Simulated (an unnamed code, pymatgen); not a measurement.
# ScMo: how the pattern answers vacancies on the Sc site 2

Space group Pmma (no. 51), a = 4.5423 Å, b = 2.8129 Å, c = 5.6539 Å.

```
site  atom    x    y       z
  2e    Mo  1/4    0  0.8797
  2f    Sc  1/4  1/2  0.3475
```

The structure is made up (other elements in a known structure type) and was relaxed with DFT (PBEsol) in that symmetry; it need not be stable.

Calculated pattern (pymatgen): kinematic powder X-ray diffraction, neutral independent atoms without anomalous dispersion, Lorentz-polarisation factor of an unpolarised beam without monochromator, no thermal factor.

Radiation: Cu Kα (mean) X-rays, λ = 1.54184 Å; lines of intensity 0.1 or more. Sites are counted in the order of the table. The series: vacancies on the Sc site 2. At x = 0.2 the mixed sites hold 0.8 Sc (multiplicity 2), and the other members scale with x.

The cell is held, so positions stay and only intensities move (strongest line of each pattern = 100).

```
2θ (°)  hkl  x = 0   0.05    0.2
 15.67  001   45.3   49.6   64.5
 25.15  101   13.4   15.5   23.6
 31.65  002    0.4    0.3    0.2
 31.81  010   11.3   12.7   17.6
 35.65  011   55.5   55.7   56.3
 37.47  102  100.0  100.0  100.0
 39.69  200   44.0   43.9   43.7
 40.98  111   84.5   84.1   82.7
 42.91  201    7.3    7.9   10.2
 45.49  012    1.2    1.2    1.0
 48.29  003    0.5    0.7    1.2
 49.95  112   14.1   15.6   20.9
 51.62  202    0.2    0.1   <0.1
 51.73  210    5.8    6.5    8.9
 52.57  103    7.5    7.9    9.2
 54.40  211   30.8   31.0   31.4
 58.99  013   14.1   13.9   13.5
 61.93  212    0.9    0.9    0.8
 62.77  113   16.0   16.3   17.2
 63.62  301    1.1    1.3    1.8
 64.22  203    0.5    0.6    1.1
 66.11  004    7.7    7.8    7.9
 66.48  020    8.9    8.9    8.9
 68.78  021    1.8    2.0    2.5
 69.67  104    0.2    0.1   <0.1
 70.56  302   14.3   14.3   14.3
 72.28  121    1.6    1.8    2.6
 72.90  311   14.2   14.1   14.0
 73.46  213   14.3   14.2   13.8
 75.24  014    2.8    3.0    3.8
 78.62  114    1.6    1.5    1.3
 78.89  122   20.9   20.9   21.1
 79.48  312    4.0    4.3    5.7
 79.94  204    9.0    9.1    9.3
 80.29  220   10.4   10.4   10.4
 81.56  303    2.2    2.3    2.6
 82.45  221    2.4    2.5    3.2
```

Among lines that reach an intensity of 2 and stay in both lists, at x = 0.2 101 rises most in proportion (13.4 to 23.6). Each list is scaled to its own strongest line, so a change of that line moves all others; ratios of lines are what counts.

**Question.** A further sample has I(101) = 20.64 and I(013) = 13.67. What is x?

The ratio I(101)/I(013) runs 0.948 at 0, 1.114 at 0.05, 1.746 at 0.2. The sample's 1.510 interpolates to 0.152 on a logarithmic scale of the ratio; the value used was 0.15.

The same ends with neutrons of λ = 2.0775 Å (no thermal factor), 2θ from 10° to 80°, the lines of either list (24 at most); a dash means under 0.1:

```
2θ (°)  hkl  x = 0    0.2
 21.17  001    3.3    0.6
 34.12  101   16.4    8.8
 43.12  002    2.6    2.1
 43.34  010    5.6    2.4
 48.72  011   42.1   43.9
 51.29  102   90.2   92.4
 54.44  200   44.3   45.1
 56.28  111  100.0  100.0
 59.06  201    1.0    0.2
 62.79  012    4.1    3.7
 66.89  003    5.1    3.2
 69.35  112    8.1    3.0
 71.84  202    2.3    1.9
 72.01  210    5.1    2.1
 73.27  103    0.6    1.4
 76.03  211   43.6   45.5
```

Wall times in the study that this comes from, which may hold more runs than are used here (ScMo), all on 4 threads of Arm Neoverse V2, shared host:

| program | run | level | atoms | k-mesh | cutoff | runs | wall time |
| --- | --- | --- | --- | --- | --- | --- | --- |
| pymatgen | X-ray powder pattern | – | – | – | – | 4 | 0.99 to 1 s each |
| pymatgen | neutron powder pattern | – | – | – | – | 2 | 1 s each |
| unnamed code | cell relaxation | PBEsol | 4 | 6×9×5 | 420 eV | 1 | 16 s |

[Logs are printed without paths, hosts, clocks, repeated set-up lines and the standing remarks that a program may print on its own settings, such as how far it seeks lower states.]

[A formula made up here can match a known compound.]
